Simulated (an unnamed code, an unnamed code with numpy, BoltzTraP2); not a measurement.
# Carriers in RbAgI2 (invented, CuAu-ordered zincblende type), part 3 of 4

Aim: where do the bands of RbAgI2 (invented, CuAu-ordered zincblende type) have their extrema, how heavy are electrons and holes, and what Seebeck coefficient follows?

unnamed code; DFT PBE, scalar-relativistic, plane waves, PAW.

So far, gap on the ground-state mesh (eV): step 2 (a first look on a coarse mesh) 2.28; step 3 (rough relaxation) 2.23; step 4 (relaxation) 2.19; step 6 (band mesh and path) 2.19.

### 10. Transport from the interpolated bands

Boltzmann transport with one relaxation time: doping only moves the chemical potential, and τ drops out of the Seebeck and Hall coefficients.

This step: DFT PBE, scalar-relativistic, plane waves, PAW (unnamed code with numpy post-processing).

This step gave:

```
hole density-of-states mass at 300 K     : 5.98 m_e, all valleys
electron density-of-states mass at 300 K : 0.34 m_e, all valleys; rough where light
gap used                                 : 2.171 eV
```

Rigid bands, constant relaxation time; rows that the mesh does not resolve are left out; y agrees with x. Transport, by row, the first 40 of 48 rows:

```
T (K)  doping (cm^-3, + holes)  mu - E_VBM (eV)  S x (uV/K)  S z (uV/K)  sigma/tau x (1/(Ω m s))  sigma/tau z (1/(Ω m s))  kappa_e/tau x (W/(m K s))  kappa_e/tau z (W/(m K s))  S² sigma/tau x (W/(m K² s))  S² sigma/tau z (W/(m K² s))  R_H, B along z (cm³/C)  Lorenz number (1e-8 V²/K²)  conductivity mass (m_e)  minority/majority carriers  mean S with tau ~ 1/DOS (uV/K)
  300                 -1.00e21            2.954       -14.8        -1.3                  5.19e19                  3.04e19                    3.79e14                    2.13e14                      1.14e10                     55000000                -0.00522                        2.42                     0.63                    8.70e-51                             4.8
  300                 -3.00e20            2.587       -25.5       -24.4                  2.05e19                  1.50e19                    1.48e14                    1.08e14                      1.34e10                       8.93e9                 -0.0202                        2.41                    0.454                    4.30e-44                            -9.2
  300                 -1.00e20            2.386         -49       -48.8                  7.88e18                  5.85e18                    5.50e13                    4.09e13                      1.89e10                      1.39e10                  -0.062                        2.33                    0.391                    3.10e-40                           -25.9
  300                 -3.00e19            2.267       -98.9       -99.4                  2.55e18                  1.90e18                    1.64e13                    1.22e13                      2.50e10                      1.87e10                  -0.208                        2.15                    0.362                    1.00e-37                           -64.8
  300                 -1.00e19            2.207      -169.1      -169.4                  8.79e17                  6.51e17                    5.21e12                    3.88e12                      2.51e10                      1.87e10                  -0.624                        1.98                    0.351                    3.10e-36                          -128.7
  300                 -3.00e18            2.164      -262.7      -262.6                  2.67e17                  1.98e17                    1.51e12                    1.12e12                      1.84e10                      1.36e10                   -2.08                        1.89                    0.347                    5.50e-35                          -217.4
  300                 -1.00e18            2.132      -354.2        -354                  8.91e16                  6.61e16                    4.95e11                    3.70e11                      1.12e10                       8.28e9                   -6.25                        1.86                    0.346                    5.70e-34                          -306.9
  300                 -1.00e17            2.071      -551.2      -550.8                  8.92e15                  6.62e15                    4.92e10                    3.68e10                       2.71e9                       2.01e9                   -62.5                        1.84                    0.345                    6.00e-32                          -502.9
  300                  1.00e17           0.2122       888.3       854.2                  1.56e15                  3.76e14                     8.45e9                     9.76e8                       1.23e9                       2.75e8                    64.1                        1.71                     2.42                    6.10e-32                           805.7
  300                  1.00e18           0.1527       689.9       655.8                  1.56e16                  3.76e15                    8.45e10                     9.76e9                       7.41e9                       1.62e9                    6.41                        1.71                     2.42                    6.10e-34                           607.3
  300                  3.00e18           0.1242       595.4       561.2                  4.66e16                  1.13e16                    2.53e11                    2.92e10                      1.65e10                       3.55e9                    2.14                        1.71                     2.43                    6.70e-35                           512.8
  300                  1.00e19           0.0929       492.1       457.6                  1.55e17                  3.74e16                    8.43e11                    9.71e10                      3.75e10                       7.83e9                   0.639                        1.71                     2.43                    6.00e-36                           409.4
  300                  3.00e19           0.0641       398.6       363.4                  4.61e17                  1.11e17                    2.52e12                    2.88e11                      7.32e10                      1.46e10                   0.212                        1.72                     2.46                    6.60e-37                           315.9
  300                  1.00e20           0.0314         299       261.1                  1.49e18                  3.54e17                    8.28e12                    9.25e11                      1.33e11                      2.41e10                  0.0626                        1.75                     2.54                    5.60e-38                           216.1
  300                  3.00e20          -0.0011       215.1       169.7                  4.12e18                  9.44e17                    2.39e13                    2.52e12                      1.91e11                      2.72e10                  0.0198                        1.83                     2.76                    5.30e-39                           132.7
  300                  1.00e21          -0.0444         140        71.7                  1.14e19                  2.17e18                    7.18e13                    6.63e12                      2.23e11                      1.12e10                 0.00473                        2.01                     3.39                    3.00e-40                            69.6
  600                 -1.00e21            2.947       -29.1        -4.4                  5.14e19                  2.93e19                    7.50e14                    3.79e14                      4.35e10                       5.65e8                -0.00515                        2.37                     0.64                    2.10e-25                             7.4
  600                 -3.00e20            2.579       -50.8       -47.8                  2.02e19                  1.47e19                    2.82e14                    1.99e14                      5.22e10                      3.35e10                 -0.0202                        2.31                    0.461                    8.50e-22                           -19.4
  600                 -1.00e20            2.374       -93.8       -92.9                  7.69e18                  5.70e18                    9.94e13                    7.28e13                      6.77e10                      4.92e10                 -0.0621                        2.15                    0.401                    1.40e-19                           -54.7
  600                 -3.00e19            2.243        -168      -167.8                  2.46e18                  1.83e18                    2.91e13                    2.14e13                      6.95e10                      5.15e10                  -0.208                        1.97                    0.376                    5.70e-18                          -121.3
  600                 -1.00e19            2.164      -252.1      -252.1                  8.39e17                  6.23e17                    9.49e12                    6.99e12                      5.33e10                      3.96e10                  -0.625                        1.88                    0.368                    7.90e-17                          -202.1
  600                 -3.00e18            2.093      -351.8      -351.8                  2.54e17                  1.88e17                    2.81e12                    2.08e12                      3.14e10                      2.33e10                   -2.08                        1.84                    0.365                    1.00e-15                          -300.4
  600                 -1.00e18            2.034      -445.3      -445.3                  8.48e16                  6.29e16                    9.34e11                    6.89e11                      1.68e10                      1.25e10                   -6.25                        1.83                    0.364                    9.70e-15                          -393.4
  600                 -1.00e17            1.914      -643.2      -643.2                  8.49e15                  6.30e15                    9.32e10                    6.88e10                       3.51e9                       2.61e9                   -62.5                        1.83                    0.363                    1.00e-12                            -591
  600                  1.00e17           0.4849        1001       925.3                  1.10e15                  1.67e14                    1.07e10                     7.62e8                       1.10e9                       1.43e8                    42.3                        1.56                     3.57                    1.00e-12                           944.4
  600                  1.00e18           0.3659       802.2       726.9                  1.10e16                  1.67e15                    1.07e11                     7.62e9                       7.09e9                       8.83e8                    4.23                        1.56                     3.57                    1.00e-14                             746
  600                  3.00e18            0.309       707.6       632.2                  3.30e16                  5.01e15                    3.21e11                    2.29e10                      1.65e10                       2.00e9                    1.41                        1.56                     3.57                    1.10e-15                           651.4
  600                  1.00e19           0.2467       603.9       528.5                  1.10e17                  1.67e16                    1.07e12                    7.62e10                      4.01e10                       4.65e9                   0.422                        1.56                     3.57                    9.90e-17                           547.9
  600                  3.00e19           0.1896       509.6       433.9                  3.29e17                  4.97e16                    3.21e12                    2.28e11                      8.55e10                       9.35e9                    0.14                        1.56                     3.58                    1.10e-17                             454
  600                  1.00e20           0.1264       406.8       330.3                  1.09e18                  1.62e17                    1.06e13                    7.58e11                      1.80e11                      1.77e10                   0.041                        1.57                     3.61                    9.70e-19                           352.8
  600                  3.00e20           0.0669       314.9       236.3                  3.21e18                  4.56e17                    3.14e13                    2.26e12                      3.18e11                      2.54e10                  0.0128                        1.58                     3.69                    1.00e-19                           265.3
  600                  1.00e21          -0.0046       219.2         135                  1.01e19                  1.23e18                    1.00e14                    7.38e12                      4.87e11                      2.24e10                 0.00306                        1.61                     3.93                    7.70e-21                           185.2
  900                 -1.00e21            2.933       -44.7        -8.7                  5.07e19                  2.79e19                    1.12e15                    4.88e14                      1.01e11                       2.11e9                -0.00501                        2.34                    0.654                    8.00e-17                             8.6
  900                 -3.00e20            2.566       -75.8       -68.7                  1.98e19                  1.42e19                    3.99e14                    2.61e14                      1.13e11                      6.69e10                 -0.0202                        2.19                    0.472                    3.00e-14                           -31.1
  900                 -1.00e20            2.353      -131.8        -129                  7.44e18                  5.48e18                    1.37e14                    9.61e13                      1.29e11                      9.12e10                  -0.062                        2.02                    0.415                    1.40e-12                           -82.6
  900                 -3.00e19            2.204      -216.6        -215                  2.36e18                  1.74e18                    4.05e13                    2.89e13                      1.11e11                      8.06e10                  -0.208                        1.89                    0.393                    3.30e-11                            -163
  900                 -1.00e19            2.101        -305      -303.7                  8.00e17                  5.92e17                    1.34e13                    9.56e12                      7.44e10                      5.46e10                  -0.625                        1.84                    0.386                    3.70e-10                          -249.7
  900                 -3.00e18            2.001      -406.4      -405.2                  2.41e17                  1.79e17                    3.99e12                    2.86e12                      3.99e10                      2.94e10                   -2.08                        1.82                    0.383                     4.40e-9                          -350.5
  900                 -1.00e18            1.914      -500.4      -499.3                  8.06e16                  5.97e16                    1.33e12                    9.52e11                      2.02e10                      1.49e10                   -6.25                        1.81                    0.383                     4.10e-8                          -444.3
  900                 -1.00e17            1.735      -698.5      -697.4                  8.07e15                  5.98e15                    1.33e11                    9.51e10                       3.94e9                       2.91e9                   -62.5                        1.81                    0.382                     4.10e-6                          -642.3
```

Mean of the diagonal. Seebeck coefficient against p-type doping:

```
p-type doping (cm^-3)  300 K (μV/K)  600 K (μV/K)  900 K (μV/K)
               1.0e17           877           976          1019
               1.0e18           679           777           821
               3.0e18           584           682           726
               1.0e19           481           579           622
               3.0e19           387           484           528
               1.0e20           286           381           424
               3.0e20           200           289           330
               1.0e21           117           191           229
```

The density of states has structure finer than the step of the table below, so its rows give means over 0.2 eV, whole bins alone (the curve runs from -1.5 to 3.66 eV). Peaks (eV: height): -1.46: 7.58, -1.20: 8.62, -0.62: 11.4, -0.16: 13.1, 3.26: 2.21.

Table of density of states by energy, zero at the valence-band maximum; means over each step:

energy (eV), density of states (states/eV/cell) and a bar:
```
     -1.4        5.9 ###################
     -1.2        5.4 #################
     -1.0        3.8 ############
     -0.8        6.1 ###################
     -0.6        9.5 ##############################
     -0.4        6.2 ####################
     -0.2        7.9 #########################
      0.0        2.7 ########
      0.2        0.0 
      0.4        0.0 
      0.6        0.0 
      0.8        0.0 
      1.0        0.0 
      1.2        0.0 
      1.4        0.0 
      1.6        0.0 
      1.8        0.0 
      2.0        0.0 
      2.2        0.0 
      2.4        0.2 
      2.6        0.3 #
      2.8        0.4 #
      3.0        0.6 ##
      3.2        1.2 ####
      3.4        1.6 #####
```

Settings: bands on 12×12×8 points, 925 star functions (5 a point), sums on 72×72×48; no shift of the gap.

The thermal density-of-states mass of electrons, 0.34 mₑ, agrees with 0.33 mₑ from the curvature and the valley count.

Wall times in the study that this comes from, which may hold more runs than are used here (unnamed code, PBE, RbAgI2, 4 atoms, cutoff 420 eV), all on 2 threads of AMD EPYC 9R45 (Zen 5), shared host:

| run | k-mesh | dense mesh | runs | wall time |
| --- | --- | --- | --- | --- |
| SCF | 4×4×4 | – | 1 | 1.9 s |
| cell relaxation | 4×4×4 | – | 1 | 13 s |
| cell relaxation | 6×6×4 | – | 2 | 7.6 to 24 s each |
| SCF, dense-mesh levels and bands, from a saved state | 6×6×4 | 12×12×8 | 1 | 22 s |
| SCF and states at listed k-points, from a saved state | 6×6×4 | – | 3 | 5.5 to 21 s each |

(Part 3 of 4 ends here.)

[Launcher and loader lines and one remark on files are left out of these logs.]

[Logs are printed without paths, hosts, clocks, repeated set-up lines and the standing remarks that a program may print on its own settings, such as how far it seeks lower states.]

[Hosts, paths, dates, database ids (printed as entryN), source tags and the programs' standing remarks are cut or masked in the printed files.]
